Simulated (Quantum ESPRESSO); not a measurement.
# MgS (Niningerite): zone-centre phonons, part 2 of 5

Which modes does MgS (Niningerite) have at the zone centre?

Quantum ESPRESSO 7.5; DFT PBEsol, scalar-relativistic, plane waves, GBRV ultrasoft pseudopotentials.

So far. Step 2 (A first look): A gap of 2.7 eV opens on this mesh, so the crystal is taken as an insulator; the start stands at -0.95 GPa. Step 4 (Self-consistent run for the response): The cell stands at 0.035 GPa, close enough for phonons.

**5. Linear response at Γ**

At q = 0 one unit cell holds all displacements; symmetry groups them into irreducible representations that are solved one by one. The response to a field gives ε∞ and the Born charges, which polar modes need.

Contents of ph.in:

```
phonons
&INPUTPH
  prefix = 'x'
  outdir = './tmp'
  fildyn = 'g.dyn'
  tr2_ph = 1.0d-18
  epsil  = .true.
/
0.000000000000 0.000000000000 0.000000000000
```

On the command line:

```bash
$ OMP_NUM_THREADS=1 mpirun -n 4 ph.x -nk 4 -in ph.in > ph.out
```

The log of the run:

```text
[banners, grids, parts of the stress and lines that vanish by symmetry left out]
[banner, memory and clock lines left out]
Program PHONON v.7.5

     ./tmp/x.save/

     IMPORTANT: XC functional enforced from input :
     Exchange-correlation= PBESOL
                           (   1   4  10   8   0   0   0)
     Any further DFT definition will be discarded
     Please, verify this is what you really want

     G-vector sticks info

     Reading collected, re-writing distributed wavefunctions in ./tmp/

     Number and degeneracy of irreps per q-point
       N         xq(1)         xq(2)         xq(3)   N irreps
       1   0.000000000   0.000000000   0.000000000       2
        3   3

     Calculation of q =    0.0000000   0.0000000   0.0000000

     phonons

     bravais-lattice index     =            2
     lattice parameter (alat)  =       9.7883  a.u.
     unit-cell volume          =     234.4558 (a.u.)^3
     number of atoms/cell      =            2
     number of atomic types    =            2
     kinetic-energy cut-off    =      55.0000  Ry
     charge density cut-off    =     440.0000  Ry
     convergence threshold     =      1.0E-18
     beta                      =       0.7000
     number of iterations used =            4
     Exchange-correlation= PBESOL
                           (   1   4  10   8   0   0   0)

     celldm(1)=    9.78829  celldm(2)=    0.00000  celldm(3)=    0.00000
     celldm(4)=    0.00000  celldm(5)=    0.00000  celldm(6)=    0.00000

     crystal axes: (cart. coord. in units of alat)
               a(1) = ( -0.5000  0.0000  0.5000 )
               a(2) = (  0.0000  0.5000  0.5000 )
               a(3) = ( -0.5000  0.5000  0.0000 )

     reciprocal axes: (cart. coord. in units 2 pi/alat)
               b(1) = ( -1.0000 -1.0000  1.0000 )
               b(2) = (  1.0000  1.0000  1.0000 )
               b(3) = ( -1.0000  1.0000 -1.0000 )

     Atoms inside the unit cell:

     Cartesian axes

     site n.  atom      mass           positions (alat units)
        1  Mg     24.3050   tau(    1) = (    0.00000    0.00000    0.00000  )
        2  S      32.0600   tau(    2) = (   -0.50000    0.50000    0.50000  )

     Computing dynamical matrix for
                    q = (   0.0000000   0.0000000   0.0000000 )

     49 Sym.Ops. (with q -> -q+G )

     G cutoff = 1067.8419  (  36613 G-vectors)     FFT grid: ( 48, 48, 48)
     G cutoff =  533.9209  (  12939 G-vectors)  smooth grid: ( 36, 36, 36)
     number of k points=    29
                       cart. coord. in units 2pi/alat
        k(    1) = (   0.0000000   0.0000000   0.0000000), wk =   0.0039062
        k(    2) = (  -0.1250000   0.1250000  -0.1250000), wk =   0.0312500
        k(    3) = (  -0.2500000   0.2500000  -0.2500000), wk =   0.0312500
        [... further k-points left out ...]

     PseudoPot. # 1 for Mg read from file:
     ./pseudo/Mg.upf
     Pseudo is Ultrasoft, Zval = 10.0
     Using radial grid of  821 points,  7 beta functions with:
                l(1) =   0
                l(2) =   0
                l(3) =   0
                l(4) =   1
                l(5) =   1
                l(6) =   2
                l(7) =   2
     Q(r) pseudized with  8 coefficients,  rinner =    1.200   1.200   1.200
                                                       1.200   1.200

     PseudoPot. # 2 for S  read from file:
     ./pseudo/S.upf
     Pseudo is Ultrasoft + core correction, Zval =  6.0
     Using radial grid of  907 points,  6 beta functions with:
                l(1) =   0
                l(2) =   0
                l(3) =   1
                l(4) =   1
                l(5) =   2
                l(6) =   2
     Q(r) pseudized with  8 coefficients,  rinner =    1.300   1.300   1.300
                                                       1.300   1.300

     Mode symmetry, O_h (m-3m)  point group:

     Electric field:
     Dielectric constant
     Born effective charges as d Force / d E

     Atomic displacements:
     There are    2 irreducible representations

     Representation     1      3 modes -  To be done

     Representation     2      3 modes -  To be done

     Alpha used in Ewald sum =   2.8000

     Electric Fields Calculation

      iter #   1   av.it.:   6.3
      thresh= 1.000E-02 alpha_mix =  0.700 |ddv_scf|^2 =  7.196E-08

      iter #   2   av.it.:  13.5
      thresh= 2.683E-05 alpha_mix =  0.700 |ddv_scf|^2 =  7.519E-09

      iter #   3   av.it.:  12.7
      thresh= 8.671E-06 alpha_mix =  0.700 |ddv_scf|^2 =  8.676E-11

      iter #   4   av.it.:  13.3
      thresh= 9.315E-07 alpha_mix =  0.700 |ddv_scf|^2 =  3.171E-13

      iter #   5   av.it.:  13.6
      thresh= 5.631E-08 alpha_mix =  0.700 |ddv_scf|^2 =  4.479E-15

      iter #   6   av.it.:  14.1
      thresh= 6.693E-09 alpha_mix =  0.700 |ddv_scf|^2 =  1.099E-17

      iter #   7   av.it.:  14.7
      thresh= 3.316E-10 alpha_mix =  0.700 |ddv_scf|^2 =  3.545E-19

     End of electric fields calculation

          Dielectric constant in cartesian axis

          (       5.582382886      -0.000000000      -0.000000000 )
          (      -0.000000000       5.582382886       0.000000000 )
          (      -0.000000000       0.000000000       5.582382886 )

          Effective charges (d Force / dE) in cartesian axis without acoustic sum rule applied (asr)

           atom    1  Mg    Mean Z*:        2.31371
      Ex  (        2.31371       -0.00000       -0.00000 )
      Ey  (       -0.00000        2.31371        0.00000 )
      Ez  (       -0.00000        0.00000        2.31371 )
           atom    2  S     Mean Z*:       -2.32364
      Ex  (       -2.32364       -0.00000       -0.00000 )
      Ey  (        0.00000       -2.32364        0.00000 )
      Ez  (       -0.00000        0.00000       -2.32364 )

          Effective charges Sum: Mean:       -0.00993
             -0.00993       -0.00000       -0.00000
             -0.00000       -0.00993        0.00000
             -0.00000        0.00000       -0.00993

          Effective charges (d Force / dE) in cartesian axis with asr applied:
           atom    1  Mg    Mean Z*:        2.31867
      E*x (        2.31867       -0.00000        0.00000 )
      E*y (       -0.00000        2.31867       -0.00000 )
      E*z (        0.00000       -0.00000        2.31867 )
           atom    2  S     Mean Z*:       -2.31867
      E*x (       -2.31867        0.00000       -0.00000 )
      E*y (        0.00000       -2.31867        0.00000 )
      E*z (       -0.00000        0.00000       -2.31867 )

     Representation #   1 modes #   1   2   3

     Self-consistent Calculation

      iter #   1   av.it.:   6.3
      thresh= 1.000E-02 alpha_mix =  0.700 |ddv_scf|^2 =  9.800E-08

      iter #   2   av.it.:  14.3
      thresh= 3.131E-05 alpha_mix =  0.700 |ddv_scf|^2 =  9.770E-09

      iter #   3   av.it.:  13.2
      thresh= 9.884E-06 alpha_mix =  0.700 |ddv_scf|^2 =  1.592E-10

      iter #   4   av.it.:  13.6
      thresh= 1.262E-06 alpha_mix =  0.700 |ddv_scf|^2 =  2.738E-13

      iter #   5   av.it.:  15.0
      thresh= 5.232E-08 alpha_mix =  0.700 |ddv_scf|^2 =  4.158E-15

      iter #   6   av.it.:  14.2
      thresh= 6.448E-09 alpha_mix =  0.700 |ddv_scf|^2 =  1.146E-17

      iter #   7   av.it.:  15.2
      thresh= 3.385E-10 alpha_mix =  0.700 |ddv_scf|^2 =  3.819E-19

     End of self-consistent calculation

     Convergence has been achieved

     Representation #   2 modes #   4   5   6

     Self-consistent Calculation

      iter #   1   av.it.:   8.1
      thresh= 1.000E-02 alpha_mix =  0.700 |ddv_scf|^2 =  1.431E-06

      iter #   2   av.it.:  13.9
      thresh= 1.196E-04 alpha_mix =  0.700 |ddv_scf|^2 =  2.778E-08

      iter #   3   av.it.:  14.9
      thresh= 1.667E-05 alpha_mix =  0.700 |ddv_scf|^2 =  2.215E-09

      iter #   4   av.it.:  14.4
      thresh= 4.707E-06 alpha_mix =  0.700 |ddv_scf|^2 =  5.443E-11

      iter #   5   av.it.:  14.5
      thresh= 7.378E-07 alpha_mix =  0.700 |ddv_scf|^2 =  4.310E-13

      iter #   6   av.it.:  14.2
      thresh= 6.565E-08 alpha_mix =  0.700 |ddv_scf|^2 =  1.635E-16

      iter #   7   av.it.:  15.2
      thresh= 1.278E-09 alpha_mix =  0.700 |ddv_scf|^2 =  1.269E-17

      iter #   8   av.it.:  14.1
      thresh= 3.562E-10 alpha_mix =  0.700 |ddv_scf|^2 =  2.558E-20

     End of self-consistent calculation

     Convergence has been achieved

     Number of q in the star =    1
     List of q in the star:
          1   0.000000000   0.000000000   0.000000000

          Dielectric constant in cartesian axis

          (       5.582382886      -0.000000000      -0.000000000 )
          (      -0.000000000       5.582382886       0.000000000 )
          (      -0.000000000       0.000000000       5.582382886 )

          Effective charges (d Force / dE) in cartesian axis without acoustic sum rule applied (asr)

           atom    1  Mg    Mean Z*:        2.31371
      Ex  (        2.31371       -0.00000       -0.00000 )
      Ey  (       -0.00000        2.31371        0.00000 )
      Ez  (       -0.00000        0.00000        2.31371 )
           atom    2  S     Mean Z*:       -2.32364
      Ex  (       -2.32364       -0.00000       -0.00000 )
      Ey  (        0.00000       -2.32364        0.00000 )
      Ez  (       -0.00000        0.00000       -2.32364 )

          Effective charges Sum: Mean:       -0.00993
             -0.00993       -0.00000       -0.00000
             -0.00000       -0.00993        0.00000
             -0.00000        0.00000       -0.00993

          Effective charges (d Force / dE) in cartesian axis with asr applied:
           atom    1  Mg    Mean Z*:        2.31867
      E*x (        2.31867       -0.00000        0.00000 )
      E*y (       -0.00000        2.31867       -0.00000 )
      E*z (        0.00000       -0.00000        2.31867 )
           atom    2  S     Mean Z*:       -2.31867
      E*x (       -2.31867        0.00000       -0.00000 )
      E*y (        0.00000       -2.31867        0.00000 )
      E*z (       -0.00000        0.00000       -2.31867 )

     Diagonalizing the dynamical matrix

     q = (    0.000000000   0.000000000   0.000000000 )

 **************************************************************************
     freq (    1) =      -0.484770 [THz] =     -16.170183 [cm-1]
     freq (    2) =      -0.484770 [THz] =     -16.170183 [cm-1]
     freq (    3) =      -0.484770 [THz] =     -16.170183 [cm-1]
     freq (    4) =       7.267251 [THz] =     242.409394 [cm-1]
     freq (    5) =       7.267251 [THz] =     242.409394 [cm-1]
     freq (    6) =       7.267251 [THz] =     242.409394 [cm-1]
 **************************************************************************

     Mode symmetry, O_h (m-3m)  point group:

     freq (   1-   3) =        -16.2  [cm-1]   --> T_1u G_15  G_4- I
     freq (   4-   6) =        242.4  [cm-1]   --> T_1u G_15  G_4- I
```

It took 91 s on 4 MPI ranks of Arm Neoverse V2, shared host; 6 min of CPU time.

Read from the output:

```
miss of the charge sum rule                                       : 0.009930 e
largest acoustic frequency at the zone centre before the sum rule : -16.17 cm⁻¹
highest optical zone-centre mode (no LO-TO term)                  : 242.4 cm⁻¹
lowest optical zone-centre mode                                   : 242.4 cm⁻¹
mean high-frequency dielectric constant                           : 5.582
largest Born charge in size (third of the trace)                  : 2.324 e
```

Born charge (rows field, columns displacement), before the sum rule (e), principal values of the symmetric part by kind of site:

```csv
atom,atoms with these values,low,middle,high,mean
Mg1,1,2.31,2.31,2.31,2.31
S2,1,-2.32,-2.32,-2.32,-2.32
```

In full for Mg1:

```
2.31 0.00 0.00
0.00 2.31 0.00
0.00 0.00 2.31
```

High-frequency dielectric tensor:

```
5.58 0.00 0.00
0.00 5.58 0.00
0.00 0.00 5.58
```

The acoustic modes at Γ come out as far as 16.2 cm⁻¹ from zero, where they should vanish, a sizeable error of basis and grid or of the response kernel of this functional; the Born charges miss their sum rule by 0.0099 e, which is good.

**6. Zone-centre analysis**

A rigid shift of the crystal must cost nothing, but grids and finite bases break this; the acoustic sum rule is imposed before the matrix is diagonalised again. With Born charges the intensities follow, and the static dielectric tensor.

Contents of dynmat.in:

```
&INPUT
  fildyn = 'g.dyn'
  asr    = 'simple'
  fileig = 'dynmat.eig'
  lperm  = .true.
/
```

On the command line:

```bash
$ dynmat.x -in dynmat.in > dynmat.out
```

The log of the run:

```text
[banner, memory and clock lines left out]
Program DYNMAT v.7.5

     Reading Dynamical Matrix from file g.dyn
     ...Force constants read
     ...epsilon and Z* read
     A direction for q was not specified:TO-LO splitting will be absent

     Polarizability (A^3 units)
     multiply by 0.395654 for Clausius-Mossotti correction
        12.669105   -0.000000   -0.000000
        -0.000000   12.669105    0.000000
        -0.000000    0.000000   12.669105

     IR activities are in (D/A)^2/amu units

# mode   [cm-1]    [THz]      IR
    1     -0.00   -0.0000    0.0000
    2     -0.00   -0.0000    0.0000
    3     -0.00   -0.0000    0.0000
    4    243.01    7.2852    8.9722
    5    243.01    7.2852    8.9722
    6    243.01    7.2852    8.9722

Electronic dielectric permittivity tensor (relative, adimensional)
         5.582383   -0.000000   -0.000000
        -0.000000    5.582383    0.000000
        -0.000000    0.000000    5.582383

 ... with zone-center polar mode contributions
        14.909389    0.000000    0.000000
         0.000000   14.909389    0.000000
         0.000000    0.000000   14.909389
```

The job ended after 0.5 s (1 thread).

This step gave:

* highest optical zone-centre mode (no LO-TO term): 243.0 cm⁻¹
* lowest optical zone-centre mode: 243.0 cm⁻¹
* mean static dielectric constant: 14.91

Unit eigenvectors of the mass-weighted matrix after the sum rule; no LO-TO term. The modes at Γ (shares of kinetic energy by element, %):

```csv
mode,frequency (cm⁻¹),symmetry,Mg %,S %
1,0.0,acoustic,43,57
2,0.0,acoustic,43,57
3,0.0,acoustic,43,57
4,243.0,T1u,57,43
5,243.0,T1u,57,43
6,243.0,T1u,57,43
```

Displacements in mode 5 (243.0 cm⁻¹), the largest set to 1:
```
Mg1  0.00  0.00  1.00
S2   0.00  0.00 -0.76
```

Degenerate modes summed, no LO-TO term. Lines of the infrared spectrum (strongest = 100):

```csv
position (cm⁻¹),lines merged,label,"IR intensity, relative"
243,3,T1u,100
```

Static dielectric tensor (ions relaxed, fixed cell):

```
14.91  0.00  0.00
 0.00 14.91  0.00
 0.00  0.00 14.91
```

The rule also moves an optical mode by 0.6 cm⁻¹.

(Part 2 of 5 ends here.)

[Host names and launcher messages were left out of these logs when they were recorded.]

[Logs are printed without paths, hosts, clocks, repeated set-up lines and the standing remarks that a program may print on its own settings, such as how far it seeks lower states.]

[Hosts, paths, dates, database ids (printed as entryN), source tags and the programs' standing remarks are cut or masked in the printed files.]
